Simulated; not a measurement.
# SnC (honeycomb monolayer): band gap by G0W0 on PBEsol

How far does one-shot GW move the PBEsol gap of SnC (honeycomb monolayer)?

Program: an electronic-structure code. Level of theory: PBEsol, then G0W0 on it, plane waves, PAW. Results are calculated unless marked as measured.

**1. The structure**

The cell holds 2 atoms: 1 Sn and 1 C. Its edges and angles: a = 3.556 Å, b = 3.556 Å, c = 23.200 Å, α = 90.0°, β = 90.0°, γ = 120.0°. Vacuum lies along c.

The structure was relaxed with PBEsol-D3(BJ). The runs that relaxed it are not among those shown. The Coulomb interaction is cut off across the vacuum.

**2. Bands along the symmetry lines**

The cheap functional maps the bands first; the places of the edges decide which points the dearer methods must see.

This step: DFT, PBEsol, plane waves, PAW; PAW set soft_1.

Input file input.yaml:

```yaml
crystal:
  lattice:
    - [3.5557480248, 0.0, 0.0]
    - [-1.7778740124, 3.0793681189, 0.0]
    - [0.0, 0.0, 23.2]
  atoms:
    - { symbol: Sn, position: [0.3333333333, 0.6666666667, 0.5] }
    - { symbol: C, position: [0.6666666667, 0.3333333333, 0.5] }
  periodic: [true, true, false]
kpoints:
  mp_grid: { grid: [6, 6, 1] }
  band_path:
    path:
      - [0, 0, 0]
      - [0.5, 0, 0]
      - [0.3333333333333, 0.3333333333333, 0]
      - [0, 0, 0]
    npoints: 10
hamiltonian:
  xc: pbesol
  pseudopotentials: { kind: paw, paw: { folder: soft_1 }, xc_functional: pbe }
scf:
  occupations: { method: fermi_dirac, width: 0.02 }
  n_extra_bands: 4
output:
  eigenvalues: true
  write_density: true
  write_potential: true
  elf: true
  volumetric_format: npy
```

Launch:

```bash
> dft run input.yaml --threads 4 --pin off --max-ram 17510MiB --backend cpu --events-out ev --progress --plain --runs-dir out
```

Numbers of over 12 decimals in the logs are rounded to 6 here.

Output:

```text
scf.n_extra_bands = 4 over 9 filled bands (N_el = 18.0): the run solves 13 bands
Engine: dft, aarch64-unknown-linux-gnu
Pseudopotentials: kind: paw
Pseudopotential: Sn, paw, valence charge 14, recommended cutoff 420 eV (normal), soft_1/Sn.paw
Pseudopotential: C, paw, valence charge 4, recommended cutoff 420 eV (normal), soft_1/C.paw
Functional definition: PBEsol
  exchange = pbesol_x
  correlation = pbesol_c
Crystal: 2 atoms, lattice volume = 254.027 Å³
Basis set: ecut = 420 eV, 4907 PW (Γ)
Bands: 13, of which v1, the nominal top of the filled ones, is band 9 counted from 1 (8 counted from 0)
Symmetry: 12 space group operations
Space group: P-6m2 (ITA 187), of the structure as read, at distance tolerance 6.3e-5 Å
k-points: 7 of 36 (time reversal used)
Non-local potential: Sn, projectors of the file, l = 0: 2, l = 1: 2, l = 2: 2, l = 3: 1
Non-local potential: C, projectors of the file, l = 0: 2, l = 1: 2, l = 2: 1
PAW form: soft (Blöchl's): semilocal exchange-correlation on the pseudo side does not see the compensation charge
PAW frozen core: Sn, regenerated for the run's functional, and the local potential with it (the file was generated under x = pbe(κ = 0.804, μ = 0.219515), c = pbe(β = 0.066725))
PAW frozen core: C, regenerated for the run's functional, and the local potential with it (the file was generated under x = pbe(κ = 0.804, μ = 0.219515), c = pbe(β = 0.066725))
PAW one-centre angular grid: Sn, 590 points (default); XC on 64 Gauss nodes
PAW one-centre angular grid: C, 110 points (default); XC on 64 Gauss nodes
Initial density: superposition of atomic densities (neutral atoms: chi_scale 0, normalization atom)
Initial wavefunctions: pseudopotential atomic-orbital guess
Functional: x = pbesol(κ = 0.804, μ = 0.123457), c = pbesol(β = 0.046)
SCF iter   1: F=—  HF=-6196.218513 eV  |F-HF|=—  |Δ(HF+E_count)|=         —  Δρ=4.52e-2  dr2=9.25e0  ethr=3.10e-3  ⟨swp⟩=11.9  Hψ=878  notcnv=0
preconditioner: auto → none  [insulator: Δε(μ)=2.291 eV  Ē_g=18.774 eV  σ=0.020 eV  W_gap=1.00  n_scr=12 (ndim 8)  ℏωp=9.9 eV  f_vac=0.771  D(μ)=0.00/eV (n_scr^D=0)  ε∞_Penn≈1.3]
SCF iter   2: F=—  HF=-6194.739313 eV  |F-HF|=—  |Δ(HF+E_count)|=    1.48e0  Δρ=3.39e-2  dr2=3.74e0  ethr=3.10e-3  ⟨swp⟩=5.1  Hψ=347  notcnv=0
SCF iter   3: F=—  HF=-6193.800975 eV  |F-HF|=—  |Δ(HF+E_count)|=   9.38e-1  Δρ=6.50e-3  dr2=7.24e-2  ethr=3.10e-3  ⟨swp⟩=4.1  Hψ=271  notcnv=0
SCF iter   4: F=—  HF=-6193.793619 eV  |F-HF|=—  |Δ(HF+E_count)|=   7.36e-3  Δρ=2.38e-3  dr2=1.33e-2  ethr=4.02e-4  ⟨swp⟩=4.1  Hψ=209  notcnv=0
SCF iter   5: F=—  HF=-6193.789141 eV  |F-HF|=—  |Δ(HF+E_count)|=   4.48e-3  Δρ=7.94e-4  dr2=1.53e-3  ethr=7.41e-5  ⟨swp⟩=3.6  Hψ=200  notcnv=0
SCF iter   6: F=—  HF=-6193.788809 eV  |F-HF|=—  |Δ(HF+E_count)|=   3.33e-4  Δρ=1.14e-4  dr2=2.35e-5  ethr=8.51e-6  ⟨swp⟩=3.1  Hψ=202  notcnv=0
SCF iter   7: F=—  HF=-6193.788804 eV  |F-HF|=—  |Δ(HF+E_count)|=   4.63e-6  Δρ=5.12e-5  dr2=5.59e-6  ethr=1.31e-7  ⟨swp⟩=3.3  Hψ=231  notcnv=0
SCF iter   8: F=—  HF=-6193.788802 eV  |F-HF|=—  |Δ(HF+E_count)|=   2.12e-6  Δρ=1.67e-5  dr2=6.05e-7  ethr=3.11e-8  ⟨swp⟩=2.9  Hψ=174  notcnv=0
SCF iter   9: F=-6193.788802 eV  HF=-6193.788802 eV  |F-HF|=2.14e-8  |Δ(HF+E_count)|=   2.37e-7  Δρ=4.30e-6  dr2=3.51e-8  ethr=5.56e-10  ⟨swp⟩=6.7  Hψ=486  notcnv=0
SCF 1 converged in 9 iterations: F = -6193.788802 eV  dr2 = 3.51e-8
  greatest PAW one-centre occupation: 0.992 electrons in one spin orbital (limit 2), on the Sn atom at site 0 (counted from 0), in its partial waves of l = 2
NSCF: frozen V_eff on 31 k-points
WARN: The output density's exchange-correlation potential varies sharply where the density is thin. Do not read a vacuum level from v_tot or v_xc, or from such a field of the output density. On a cell that repeats whose density bears no net charge and no dipole along the vacuum's axis use v_es (v_loc + v_h of the components); under efield.dipole_correction with no amplitude use v_es + v_field, which holds any externa [...]
SCF converged after 9 iterations
Free energy (F): -6193.788802 eV
Harris-Foulkes:  -6193.788802 eV  (|F-HF|=2.14e-8)
Internal energy: -6193.788802 eV  (E = F + TS)
E sigma→0 (E₀):  -6193.788802 eV
Fermi energy:    -4.027087 eV
--- Per-component energies (eV) ---
  E_band       = -333.490796
  E_kinetic    = 252.455568
  E_local      = -15032.640084  (includes V_loc(G=0)·N_el)
  E_nonlocal   = 170.999781
  E_hartree    = 7372.355086
  E_xc         = -169.468039
  E_vxc        = -135.722509  (∫ρ·V_xc dr)
  E_paw        = -4393.308145  (= ΣΔE_a)
  E_vpaw       = -333.293441  (= ΣTr[D̂ρ^β])
  E_aug_tail   = 0.000322  (compensation charges beyond the density's cutoff)
  E_ewald      = 5605.510768
  E_core_change = 0.305940  (= ΣΔE_core)
  E_smearing   = -0.000000  (= −TS)
  E_closure    = 0.000000  (closes the sum)
  Σ components = -6193.788802   (vs F -6193.788802, Δ=0.00e0)
--- Band table (eV; the first three rows and the last of 7) ---
  k-point 0: bands = [... 5 lower, -17.0771, -7.6958, -5.2198, -5.2198, -3.4537, -0.5281 (-0.5325°), -0.5072, 0.6082]
  k-point 1: bands = [... 5 lower, -16.7155, -7.3637, -7.2827, -5.8387, -2.2308, -0.3495 (-0.3505°), -0.0228, 0.8018]
  k-point 2: bands = [... 5 lower, -15.6725, -10.2559, -6.8075, -6.1621, -1.6973, -1.1998, 0.6754, 1.6387]
  k-point 6: bands = [... 5 lower, -14.1019, -11.8351, -9.3818, -4.6143, -2.5402, 0.7164, 1.7690, 2.7285]
  ° read free of the cell's end (the report's vacuum.weakly_bound_levels)
```

Elapsed: 2.3 s, on 4 threads of Arm Neoverse V1, shared host; peak memory 0.48 GiB; 8.1 s of CPU time.

This step gave:

- filled bands: 9
- gap: 1.161 eV
- valence top at: K
- conduction bottom at: Γ
- least direct gap: 1.766 eV
- cell height: 23.2 Å
- thickness between outer atoms: 0 Å
- ionisation potential (top face): 4.614 eV
- electron affinity (top face): 3.454 eV

The gap is indirect, with the least direct gap 0.61 eV higher.

The electronic bands at the labelled points (eV, zero at the top of the highest nominally filled band):

| point | band 6 | band 7 | band 8 | band 9 | band 10 | band 11 | band 12 | band 13 |
| --- | --- | --- | --- | --- | --- | --- | --- | --- |
| Γ | -12.46 | -3.08 | -0.61 | -0.61 | 1.16 | 4.09 | 4.11 | 5.22 |
| halfway | -11.66 | -4.23 | -2.18 | -1.74 | 2.81 | 4.07 | 4.88 | 5.68 |
| M | -10.04 | -7.35 | -2.60 | -0.57 | 2.24 | 2.84 | 6.52 | 7.45 |
| halfway | -9.83 | -7.24 | -3.78 | -0.35 | 2.22 | 4.24 | 6.69 | 7.00 |
| K | -9.49 | -7.22 | -4.77 | 0.00 | 2.07 | 5.33 | 6.38 | 7.34 |
| halfway | -11.39 | -4.66 | -2.53 | -1.89 | 3.52 | 3.87 | 5.43 | 5.92 |
| Γ | -12.46 | -3.08 | -0.61 | -0.61 | 1.16 | 4.09 | 4.11 | 5.22 |

The electronic bands as a text plot (rows in eV, shown from -8.0 to 5.2 only):

```
    4.9 |+      ++++++               +++   ++++       +++++     +
    4.4 | ++++++++                 ++          +++    ++++++++++
    3.8 |+        ++++            +               ++++          +
    3.3 |             ++       +++                ++++
    2.7 |       +++++++++++++++              +++++    +++++
    2.2 |     ++          +++++++++++++++++++              ++
    1.6 | ++++                                               +++
    1.1 |+                                                      +
    0.5 |
    0.0 |                           *********
   -0.6 |***              **********         **              ****
   -1.1 | ******        **                     ***       *******
   -1.7 |   **  ********                          *******  **
   -2.2 |     **  ********                            ***
   -2.8 |   ******        ******                    **   *******
   -3.3 |***    **              ***               **            *
   -3.9 |                          **          ***    ***
   -4.4 |         **                 ***   ****     **
   -5.0 |           **                  ***
   -5.5 |                                         **
   -6.1 |             **                       ***
   -6.6 |               **                   **
   -7.2 |                 *******************
   -7.7 |
         Γ                   M           K                      Γ
```

Valence density in the ca plane at fractional y = 0.333, with atoms of C within 0.2 Å of it. It is the smooth field of the valence electrons, not physical close to the nuclei.

Ten steps, logarithmic in the rise over the least value, from '0' (0.0 e/Å³) to '9' (1.6 e/Å³), each cell a mean:
```
00000000000000000124678764310000000000000000
00000000000000000135799975310000000000000000
00000000000000000135899985320000000000000000
00000000000000000135799985320000000000000000
00000000000000000135688875310000000000000000
00000000000000000124567754210000000000000000
00000000000000000124566654210000000000000000
00000000000000000123566654210000000000000000
00000000000000000124567654210000000000000000
```
Columns run along c (16.0 Å, from fractional 0.16 to 0.84 of the cell), rows up along a (3.6 Å). Atoms in or near the plane, at fractional coordinates: C at (0.50, 0.67).

ELF in the ca plane at fractional y = 0.333, with atoms of C within 0.2 Å of it. It is the smooth field of the valence electrons, not physical close to the nuclei.

Values, 5 rows by 16 columns, each cell a mean:
```
0.00 0.00 0.00 0.00 0.00 0.04 0.31 0.68 0.71 0.48 0.11 0.01 0.00 0.00 0.00 0.00
0.00 0.00 0.00 0.00 0.00 0.07 0.42 0.67 0.44 0.61 0.16 0.01 0.00 0.00 0.00 0.00
0.00 0.00 0.00 0.00 0.00 0.04 0.32 0.68 0.71 0.50 0.11 0.01 0.00 0.00 0.00 0.00
0.00 0.00 0.00 0.00 0.00 0.02 0.16 0.33 0.34 0.25 0.05 0.00 0.00 0.00 0.00 0.00
0.00 0.00 0.00 0.00 0.00 0.02 0.16 0.32 0.32 0.24 0.05 0.00 0.00 0.00 0.00 0.00
```
Columns run along c (16.0 Å, from fractional 0.16 to 0.84 of the cell), rows up along a (3.6 Å). Atoms in or near the plane, at fractional coordinates: C at (0.50, 0.67).

[end of part 1 of 2]

[Paths, hosts, dates, memory and timing lines, banners, echoed tables and standing remarks are left out of the program output.]

[Logs are printed without paths, hosts, clocks, repeated set-up lines and the standing remarks that a program may print on its own settings, such as how far it seeks lower states.]

[Runs of the session that timed out or met a known fault of the program may be left out.]

[Cells called generated may have been cut or substituted from an entry of the Crystallography Open Database or the Materials Project.]

[Hosts, paths, dates, database ids (printed as entryN), source tags and the programs' standing remarks are cut or masked in the printed files.]
